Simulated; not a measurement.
**Vibrations at Zn_Al-H in AlN (P6_3mc)**

Aim: the vibrational modes that Zn_Al-H brings to AlN (P6_3mc) at charge 0. Model: a cell of 96 host atoms with 1 Zn put on a site of the host and 1 H added, relaxed beforehand.

Main program and level: unnamed code; plane-wave PAW DFT, r2SCAN; finite-displacement force constants among the atoms nearest to a defect, the others at rest.

## Step 1: The starting structure

The cell holds 97 atoms: 47 Al, 48 N, 1 Zn and 1 H. Its edges and angles: a = 10.762 Å, b = 10.762 Å, c = 9.957 Å, α = 90.0°, β = 90.0°, γ = 120.0°. It derives from AlN (space group P6_3mc). Nearest the centre at fractional (0.667, 0.667, 0.499): Zn77 at 0.56 Å, H97 at 1.22 Å, N83 at 2.00 Å, N84 at 2.05 Å, N92 at 2.09 Å, N82 at 2.15 Å, Al74 at 3.07 Å, N80 at 3.07 Å.

The cell's shortest repeat is 10.0 Å.

## Step 2: Vibrational modes, charge 0

Displacing only the atoms next to the defect is far cheaper than the whole cell and serves for modes that stay there; each atom costs up to six self-consistent solves.

The 5 atoms nearest to the defect's light atom are displaced in turn, the others stay at rest.

phon.q0/input.yaml reads:

```yaml
crystal:
  lattice:
    - [9.32022092, 5.38103206, 0.0]
    - [-9.32022092, 5.38103206, 0.0]
    - [0.0, 0.0, 9.95690926]
  atoms:
    - { symbol: Al, position: [-0.00020569914, 0.16692428061, 0.24900681911] }
    - { symbol: Al, position: [0.16713866167, 0.00061403629, 0.24830992209] }
    - { symbol: Al, position: [0.33284533667, 0.33344123226, 0.24827056527] }
    - { symbol: Al, position: [-0.00132949329, 0.33207376988, 0.49899124806] }
    - { symbol: Al, position: [0.167378599, 0.16705857674, 0.498379339] }
    - { symbol: Al, position: [0.33515280858, 0.00113621287, 0.49886779418] }
    - { symbol: "N", position: [-0.00087286367, 0.33295819491, 0.188790434] }
    - { symbol: "N", position: [0.16625107845, 0.16669574613, 0.18955305729] }
    - { symbol: "N", position: [0.33343659824, 0.00065146546, 0.18895841528] }
    - { symbol: "N", position: [0.00170363559, 0.16855961096, 0.43974548899] }
    - { symbol: "N", position: [0.17160103174, 0.00330280888, 0.4389565864] }
    - { symbol: "N", position: [0.33392379916, 0.33465186164, 0.43962174305] }
    - { symbol: Al, position: [0.0006428747, 0.16718333641, 0.74876010434] }
    - { symbol: Al, position: [0.16755527201, 0.00070807854, 0.74895828643] }
    - { symbol: Al, position: [0.33384793972, 0.33335396567, 0.74846672241] }
    - { symbol: Al, position: [-0.00036615115, 0.33325493912, 0.99840086051] }
    - { symbol: Al, position: [0.16658543516, 0.1667992184, 0.99877612671] }
    - { symbol: Al, position: [0.33347976642, 0.00039596638, 0.99844058202] }
    - { symbol: "N", position: [1.427766e-05, 0.33341986079, 0.68965882508] }
    - { symbol: "N", position: [0.16719896423, 0.16704531881, 0.68922556058] }
    - { symbol: "N", position: [0.33388897587, 0.00015389533, 0.68954523676] }
    - { symbol: "N", position: [0.00042547721, 0.16724214972, 0.93936106992] }
    - { symbol: "N", position: [0.16714026263, 0.00059337406, 0.9394652501] }
    - { symbol: "N", position: [0.33326135715, 0.33305142735, 0.93880889109] }
    - { symbol: Al, position: [-3.72824e-06, 0.66703055931, 0.2489423056] }
    - { symbol: Al, position: [0.16478649723, 0.4993281528, 0.24775163703] }
    - { symbol: Al, position: [0.33280178033, 0.83425388182, 0.24811129651] }
    - { symbol: Al, position: [0.00704581261, 0.8384714222, 0.49798842145] }
    - { symbol: Al, position: [0.16620877126, 0.66696533453, 0.49845883958] }
    - { symbol: Al, position: [0.3233352481, 0.49410730715, 0.4997269327] }
    - { symbol: "N", position: [0.00102991907, 0.8335202572, 0.18942189915] }
    - { symbol: "N", position: [0.16672979243, 0.66700092818, 0.18934518504] }
    - { symbol: "N", position: [0.32969156878, 0.49752835907, 0.18635495158] }
    - { symbol: "N", position: [9.025962e-05, 0.66719781965, 0.44011730931] }
    - { symbol: "N", position: [0.16218378431, 0.49885111281, 0.43884406312] }
    - { symbol: "N", position: [0.33287478362, 0.83369836264, 0.43928160981] }
    - { symbol: Al, position: [-0.00016541133, 0.66691755351, 0.74853470372] }
    - { symbol: Al, position: [0.16593419919, 0.50032933839, 0.74867706495] }
    - { symbol: Al, position: [0.3330679235, 0.83327267751, 0.74827159558] }
    - { symbol: Al, position: [0.00124861292, 0.83389435104, 0.99982213731] }
    - { symbol: Al, position: [0.16645911628, 0.66696632033, 0.99838711721] }
    - { symbol: Al, position: [0.33125808035, 0.49854901152, 0.99690204558] }
    - { symbol: "N", position: [0.0006694234, 0.83426239153, 0.68977860207] }
    - { symbol: "N", position: [0.16660806804, 0.66690497494, 0.68906789755] }
    - { symbol: "N", position: [0.33316648744, 0.50037437368, 0.689330236] }
    - { symbol: "N", position: [-0.00010160404, 0.66686778481, 0.93924318313] }
    - { symbol: "N", position: [0.16562776329, 0.50011831643, 0.93867834601] }
    - { symbol: "N", position: [0.33269629387, 0.83358853353, 0.93854265535] }
    - { symbol: Al, position: [0.49987884406, 0.16705234288, 0.24904673471] }
    - { symbol: Al, position: [0.66660865295, 0.00039223162, 0.24836958818] }
    - { symbol: Al, position: [0.83298241067, 0.33313149243, 0.24835477798] }
    - { symbol: Al, position: [0.50092451565, 0.33348312666, 0.49923336497] }
    - { symbol: Al, position: [0.66665889193, 0.16627202373, 0.49855016985] }
    - { symbol: Al, position: [0.83536754792, 0.00126359318, 0.49913786389] }
    - { symbol: "N", position: [0.49893823048, 0.33299171609, 0.18987944386] }
    - { symbol: "N", position: [0.66628742302, 0.16691579143, 0.18952860078] }
    - { symbol: "N", position: [0.83305665235, 0.00115363316, 0.18959689601] }
    - { symbol: "N", position: [0.50044908433, 0.16612155741, 0.43975257154] }
    - { symbol: "N", position: [0.66699362926, -0.00073575278, 0.43962533143] }
    - { symbol: "N", position: [0.83350802986, 0.33068512882, 0.43901777078] }
    - { symbol: Al, position: [0.50032972, 0.16666293815, 0.74879741224] }
    - { symbol: Al, position: [0.66744517931, 0.00022832995, 0.74852057679] }
    - { symbol: Al, position: [0.83329401061, 0.33305109997, 0.74901989469] }
    - { symbol: Al, position: [0.4993154324, 0.33253998822, 0.99990668392] }
    - { symbol: Al, position: [0.66654395294, 0.16687060418, 0.99879321431] }
    - { symbol: Al, position: [0.83378224869, 0.00142226256, 0.99987032463] }
    - { symbol: "N", position: [0.50045836971, 0.33347562894, 0.69027111794] }
    - { symbol: "N", position: [0.66682355596, 0.16646907321, 0.68937151746] }
    - { symbol: "N", position: [0.83410445185, 0.00045017339, 0.69027667009] }
    - { symbol: "N", position: [0.50004301035, 0.16663354609, 0.93944532138] }
    - { symbol: "N", position: [0.66702930836, 0.00059710659, 0.93889448912] }
    - { symbol: "N", position: [0.83316113495, 0.33319772668, 0.93951687939] }
    - { symbol: Al, position: [0.49528407637, 0.66680058802, 0.23693851742] }
    - { symbol: Al, position: [0.66661119382, 0.50017957822, 0.24859993589] }
    - { symbol: Al, position: [0.83385368089, 0.83425496918, 0.24834073475] }
    - { symbol: Al, position: [0.49972109762, 0.83668617681, 0.49958036922] }
    - { symbol: Zn, position: [0.71635014485, 0.6708657056, 0.52171232402] }
    - { symbol: Al, position: [0.83473489316, 0.49641788501, 0.49799825673] }
    - { symbol: "N", position: [0.49930703322, 0.83596670681, 0.18682109608] }
    - { symbol: "N", position: [0.66499578383, 0.66709289991, 0.19040685895] }
    - { symbol: "N", position: [0.83422988654, 0.50044237178, 0.18971680259] }
    - { symbol: "N", position: [0.47655213691, 0.66391420254, 0.42794763251] }
    - { symbol: "N", position: [0.66795218329, 0.49043116722, 0.43624196704] }
    - { symbol: "N", position: [0.8485678632, 0.84700463262, 0.4352511512] }
    - { symbol: Al, position: [0.50017365265, 0.66659177035, 0.7507897449] }
    - { symbol: Al, position: [0.66642422077, 0.49797580196, 0.7539187] }
    - { symbol: Al, position: [0.83565390222, 0.83616349034, 0.75437032578] }
    - { symbol: Al, position: [0.4996716164, 0.83495503715, 0.99704829528] }
    - { symbol: Al, position: [0.66702327414, 0.66691983351, 0.99805716998] }
    - { symbol: Al, position: [0.83410073444, 0.49996693062, 0.99988720832] }
    - { symbol: "N", position: [0.50026750485, 0.83284173955, 0.68933210089] }
    - { symbol: "N", position: [0.6683782453, 0.66711506407, 0.70851520326] }
    - { symbol: "N", position: [0.8332221475, 0.49967416784, 0.6897167515] }
    - { symbol: "N", position: [0.49846918574, 0.66669757963, 0.94200720619] }
    - { symbol: "N", position: [0.66668303685, 0.49842804617, 0.94361548436] }
    - { symbol: "N", position: [0.83530758372, 0.83549320251, 0.94381997003] }
    - { symbol: H, position: [0.554852061, 0.63933718815, 0.44310086935] }
  host:
    repeats: [2, 2, 2]
    atoms:
      - { symbol: Al, position: [0.0, 0.33333333, 0.49718242] }
      - { symbol: Al, position: [0.33333333, 0.0, 0.49718242] }
      # ... 10 more atoms of the perfect host
basis:
  ecutwfc: 500
  xc_grid: 2
hamiltonian:
  xc: r2scan
kpoints:
  mp_grid: { grid: [1, 1, 1] }
scf:
  occupations: { method: fermi_dirac, width: 0.01 }
  max_iter: 80
output: {}
checkpoint:
  read: "../q0.relax_smeared.run"
  write: "../phon.q0.run"
  compress: false
  write_wavefunctions: false
  write_every: 100000
phonons:
  supercell: [1, 1, 1]
  displaced_sites: [29, 72, 76, 81, 96]
```

Launch:

```
dft run input.yaml --threads 4 --pin off --max-ram 8478MiB --backend cpu --events-out ev --progress --plain --runs-dir out
```

Numbers of over 12 decimals in the logs are rounded to 6 here.

The log of the run:

```text
[... repeated set-up lines and file paths are left out, and long positions are rounded to six places ...]
Warning: basis.xc_grid 2: finite-displacement phonons take 5 at the least, and a number is run as typed, so the frequencies can be off [figures from the program's tests cut]
Engine: dft, x86_64-unknown-linux-gnu
Pseudopotentials: kind: paw
Pseudopotential: Al, paw, valence charge 3, recommended cutoff 500 eV (meta_gga), Al.paw
Pseudopotential: N, paw, valence charge 5, recommended cutoff 500 eV (meta_gga), N.paw
Pseudopotential: Zn, paw, valence charge 12, recommended cutoff 500 eV (meta_gga), Zn.paw
Pseudopotential: H, paw, valence charge 1, recommended cutoff 500 eV (meta_gga), H.paw
Functional definition: r2SCAN
  parameter k0 = 0.174
  parameter k1 = 0.065
  parameter a1 = 4.9479
  exchange = r2scan_x(k0 = k0, k1 = k1, a1 = a1)
  correlation = r2scan_c
Crystal: 97 atoms, lattice volume = 998.726 Å³
Basis set: ecut = 500 eV, 25387 PW (Γ), exchange–correlation on 160×160×150 points (8 copies of the dense FFT grid, shifted against one another)
Bands: 294, of which v1, the nominal top of the filled ones, is band 197 counted from 1 (196 counted from 0)
Symmetry: 1 space group operations
k-points: 1
Non-local potential: Al, projectors of the file, l = 0: 2, l = 1: 2, l = 2: 1
Non-local potential: N, projectors of the file, l = 0: 2, l = 1: 2, l = 2: 1
Non-local potential: Zn, projectors of the file, l = 0: 2, l = 1: 2, l = 2: 3, l = 3: 1
Non-local potential: H, projectors of the file, l = 0: 2, l = 1: 1
PAW form: soft (Blöchl's): semilocal exchange-correlation on the pseudo side does not see the compensation charge
PAW frozen core: Al, regenerated for the run's functional (the file was generated under x = pbe(κ = 0.804, μ = 0.219515), c = pbe(β = 0.066725))
PAW frozen core: N, regenerated for the run's functional (the file was generated under x = pbe(κ = 0.804, μ = 0.219515), c = pbe(β = 0.066725))
PAW frozen core: Zn, regenerated for the run's functional (the file was generated under x = pbe(κ = 0.804, μ = 0.219515), c = pbe(β = 0.066725))
PAW one-centre angular grid: Al, 302 points (default); XC on 160 Gauss nodes
PAW one-centre angular grid: N, 302 points (default); XC on 160 Gauss nodes
PAW one-centre angular grid: Zn, 590 points (default); XC on 261 of its mesh's 2673 points in the sphere
PAW one-centre angular grid: H, 302 points (default); XC on 160 Gauss nodes
Initial density: read from a saved state, or passed on in memory by an earlier SCF of this step, an earlier step, the calling program or the single point that the run made first
Initial wavefunctions: those read from a saved state, or passed on in memory by an earlier step or the calling program
Functional: x = r2scan, c = r2scan; τ floored in thin density (d = 2e-4 eV/Å³)
iter 1 solved again at ethr=1.44e-12 eV; its pass at ethr=3.10e-3 eV (dr2=5.67e-9 eV) is discarded
SCF iter   1: F=—  HF=-47364.329067 eV  |F-HF|=—  |Δ(HF+E_count)|=         —  Δρ=9.26e-7  dr2=5.65e-9  dr2_τ=2.89e-10  ethr=1.44e-12  ⟨swp⟩=3.0  Hψ=1017  notcnv=0
preconditioner: auto → Resta (q_TF=auto, 2.337 Å⁻¹)  ε∞=3.7  [insulator: Δε(μ)=4.701 eV  Ē_g=14.206 eV  σ=0.010 eV  W_gap=1.00  n_scr=216 (ndim 8)  ℏωp=23.3 eV  f_vac=0.000  D(μ)=0.00/eV (n_scr^D=0)  ε∞_Penn≈3.7]
SCF iter   2: F=—  HF=-47364.329067 eV  |F-HF|=—  |Δ(HF+E_count)|=  6.26e-10  Δρ=5.21e-7  dr2=1.95e-9  dr2_τ=1.36e-10  ethr=1.43e-12  ⟨swp⟩=2.0  Hψ=491  notcnv=0
SCF iter   3: F=—  HF=-47364.329067 eV  |F-HF|=—  |Δ(HF+E_count)|=  6.40e-10  Δρ=3.02e-7  dr2=7.11e-10  dr2_τ=2.23e-11  ethr=1.00e-12  ⟨swp⟩=2.0  Hψ=443  notcnv=0
SCF iter   4: F=-47364.329067 eV  HF=-47364.329067 eV  |F-HF|=5.09e-11  |Δ(HF+E_count)|=  3.35e-10  Δρ=3.64e-8  dr2=9.84e-12  dr2_τ=1.72e-11  ethr=1.00e-12  ⟨swp⟩=3.0  Hψ=1001  notcnv=0
SCF 1 converged in 4 iterations: F = -47364.329067 eV  dr2 = 9.84e-12
[...]
SCF 7 converged in 8 iterations: F = -47364.329001 eV  dr2 = 2.79e-12
[...]
SCF 8 converged in 4 iterations: F = -47364.328999 eV  dr2 = 6.75e-13
[...]
SCF 9 converged in 8 iterations: F = -47364.328916 eV  dr2 = 3.76e-12
[...]
SCF 10 converged in 4 iterations: F = -47364.328918 eV  dr2 = 2.22e-12
[...]
SCF 11 converged in 9 iterations: F = -47364.328993 eV  dr2 = 1.86e-13
[...]
SCF 12 converged in 4 iterations: F = -47364.328998 eV  dr2 = 1.43e-12
[...]
SCF 13 converged in 8 iterations: F = -47364.329005 eV  dr2 = 4.28e-12
[...]
SCF 14 converged in 4 iterations: F = -47364.329004 eV  dr2 = 1.51e-12
[...]
SCF 28 converged in 5 iterations: F = -47364.329034 eV  dr2 = 5.40e-12
[...]
SCF 29 converged in 8 iterations: F = -47364.329019 eV  dr2 = 1.44e-12
[...]
SCF 30 converged in 6 iterations: F = -47364.329014 eV  dr2 = 1.74e-13
[...]
SCF 31 converged in 8 iterations: F = -47364.329019 eV  dr2 = 1.38e-12
[...]
SCF 32 converged in 6 iterations: F = -47364.329014 eV  dr2 = 2.74e-13
SCF converged after 2 iterations
Free energy (F): -47364.329067 eV
Harris-Foulkes:  -47364.329067 eV  (|F-HF|=1.46e-11)
Internal energy: -47364.329067 eV  (E = F + TS)
E sigma→0 (E₀):  -47364.329067 eV
Fermi energy:    9.461242 eV
--- Per-component energies (eV) ---
  E_band       = 585.568955
  E_kinetic    = 7844.715571
  E_local      = -13090.731267  (includes V_loc(G=0)·N_el)
  E_nonlocal   = 3216.644332
  E_hartree    = 4801.601129
  E_xc         = -4846.509733
  E_vxc        = -5762.353859  (∫ρ·V_xc dr)
  E_paw        = -30295.836590  (= ΣΔE_a)
  E_vpaw       = -1535.662768  (= ΣTr[D̂ρ^β])
  E_aug_tail   = 0.000371  (compensation charges beyond the density's cutoff)
  E_vtau       = 309.754325  (kinetic-family band-sum trace: ∫τ·v_τ [+ j·A + Jᵃ·Aᵃ] dr)
  E_ewald      = -14989.786084
  E_core_change = -4.426797  (= ΣΔE_core)
  E_smearing   = -0.000000  (= −TS)
  E_closure    = -0.000000  (closes the sum)
  Σ components = -47364.329067   (vs F -47364.329067, Δ=0.00e0)
--- Forces (eV/Å), atoms counted from 1 ---
  atom   1  Al     0.00003051    -0.00001806     0.00025967
  atom   2  Al    -0.00001155    -0.00013237     0.00027568
  [... 71 atoms left out ...]
  atom  74  Al     0.00011909     0.00005077    -0.00006837
  atom  75  Al     0.00019627    -0.00022294     0.00023950
  [... 1 atom left out ...]
  atom  77  Zn     0.00086442     0.00113431     0.00102369
  [... 2 atoms left out ...]
  atom  80  N     -0.00006866     0.00021548     0.00052432
  [... 1 atom left out ...]
  atom  82  N     -0.00023971    -0.00092320    -0.00000369
  atom  83  N     -0.00002799    -0.00026091     0.00034001
  atom  84  N     -0.00014861     0.00004990     0.00047745
  atom  85  Al     0.00013989     0.00000611     0.00039431
  [... 6 atoms left out ...]
  atom  92  N      0.00005633     0.00020477     0.00019838
  [... 4 atoms left out ...]
  atom  97  H     -0.00014698    -0.00071074     0.00018595
  max |Σ_I F_I| component: 3.63e-2 eV/Å
--- Band table (eV) ---
  k-point 0: bands = ["-9.3091", "-8.8544", "-8.1292", "-8.1154", [... 286 left out ...] "18.3562", "18.5993", "18.6712", "18.7171"]
--- Phonons: 30 displaced members + reference (amplitude 0.0025 Å, Σ member SCF iterations 186) ---
  symmetry images taken by strict's conditions (phonons.symmetry_images: auto; settled by no image being taken that strict refuses)
  force constants formed among 5 of 97 sites (Al 29, Al 72, Zn 76, N 81, H 96); the other 92 at rest. The modes move the named sites alone.
  the frequencies, the zero-point energy and the sums are of the block with the acoustic sum rule laid on its rows. Row sums over every site: 1.6e-1 eV/Å² at the most
  transpose residual: 5.8e-4 eV/Å²
  largest component of a force at the reference: 1.1e-3 eV/Å on a named site, 9.6e-4 eV/Å on a site at rest
  frequencies among the named sites at Γ of the cell (cm⁻¹): 138.77 253.15 255.66 302.88 387.88 427.36 441.48 468.36 482.27 501.61 639.26 645.61 716.34 817.63 3513.67
  unstable modes among the named sites: 0
  frequencies as built, with no sum rule (cm⁻¹): 138.74 253.18 255.35 301.82 387.96 427.06 441.72 468.90 482.37 501.84 638.75 644.68 715.97 817.62 3513.78
  zero-point energy: 0.619420 eV/cell   skipped modes (ω ≤ 0): 0
  not written: the harmonic force-constant file, the file of eigenvectors (these modes' are written with the force constants), the density of states and the dispersion, which are of every site
```

The job ended after 4.9 min (4 threads of Intel Xeon Platinum 8259CL at 2.50GHz (Skylake/Cascade Lake), shared host; peak memory 1.8 GiB).

Frequencies (cm⁻¹): 139, 253, 256, 303, 388, 427, 441, 468, 482, 502, 639, 646, 716, 818, 3514.

The highest modes, neighbours within 0.3 cm⁻¹ together, with the atoms that hold the largest share of the mass-weighted motion:

```csv
mode (cm⁻¹),modes,mostly on,share
3514,1,H97,0.94
818,1,H97,0.61
716,1,N82,0.69
646,1,N82,0.41
639,1,N82,0.38
502,1,Al73,0.80
482,1,2 Al atoms,0.95
468,1,Al30,0.83
441,1,2 Al atoms,0.65
427,1,2 Al atoms,0.72
388,1,N82,0.60
303,1,2 Al atoms,0.57
```

Displacements in the mode at 3514 cm⁻¹, the longest set to 1:

```csv
atom,x,y,z
H97,-0.93,-0.32,-0.18
N82,0.06,0.02,0.01
```

The same force constants with one atom's mass changed (harmonic; one of equivalent atoms and modes; a selection: the three modes with most weight on each atom were tried, and rows pass where the shift fits the atom's share). 0.113 u is the muon, whose zero-point motion makes the harmonic value poor.

```csv
atom,mass (u),new mass (u),mode (cm⁻¹),with the new mass (cm⁻¹),old over new
H97,1.008,0.113,3514,10214,0.344
H97,1.008,2.014,3514,2556,1.374
H97,1.008,2.014,818,720,1.135
H97,1.008,3.016,3514,2147,1.636
N82,14.007,15.000,716,700,1.023
N82,14.007,15.000,646,641,1.008
N82,14.007,15.000,388,380,1.021
```

## Step 3: Outcome

| Quantity | Value |
| --- | --- |
| atoms displaced | 5 |
| highest modes | 3514, 818, 716, 646 cm⁻¹ |
| highest mode lies on | H97, share 0.94 |

**Reading.** The highest mode among the displaced atoms lies at 3514 cm⁻¹, with a share of 0.94 on H97. More than 3 % above the host's highest zone-centre mode (900 cm⁻¹, from a linear-response run of the host's unit cell, which may be at another functional or a lower cutoff, so it is good to some per cent) lie 3514 cm⁻¹ (H97). A mode above the host's spectrum can't spread into the crystal, and holding atoms can only lower the highest mode, so that one is local unless the host has higher modes off the zone centre. In the relaxed cell the nearest neighbours of H97 are N82 at 1.01 Å, Zn77 at 1.78 Å and Al73 at 2.21 Å. Deuterium moves the 3514 cm⁻¹ mode to 2556 cm⁻¹, a ratio of 1.374 against √2 = 1.414 for a hydrogen on a fixed wall. These values are harmonic: anharmonicity lowers a free stretch of hydrogen by some per cent, and for hydrogen in a short hydrogen bond or a bridge it is much larger. Limits: harmonic modes at zero temperature, the far atoms held, one cell of 97 atoms sampled at the zone centre, and r2SCAN's own bond lengths, which move frequencies by a few per cent. The run warns that the grid of the exchange–correlation energy is coarse for finite displacements.

[Logs are printed without paths, hosts, clocks, repeated set-up lines and the standing remarks that a program may print on its own settings, such as how far it seeks lower states.]

[Hosts, paths, dates, database ids (printed as entryN), source tags and the programs' standing remarks are cut or masked in the printed files.]

[For some hosts the program warned that the k-mesh of the response run may be too coarse for force constants and the static dielectric constant; such warnings are not shown here.]
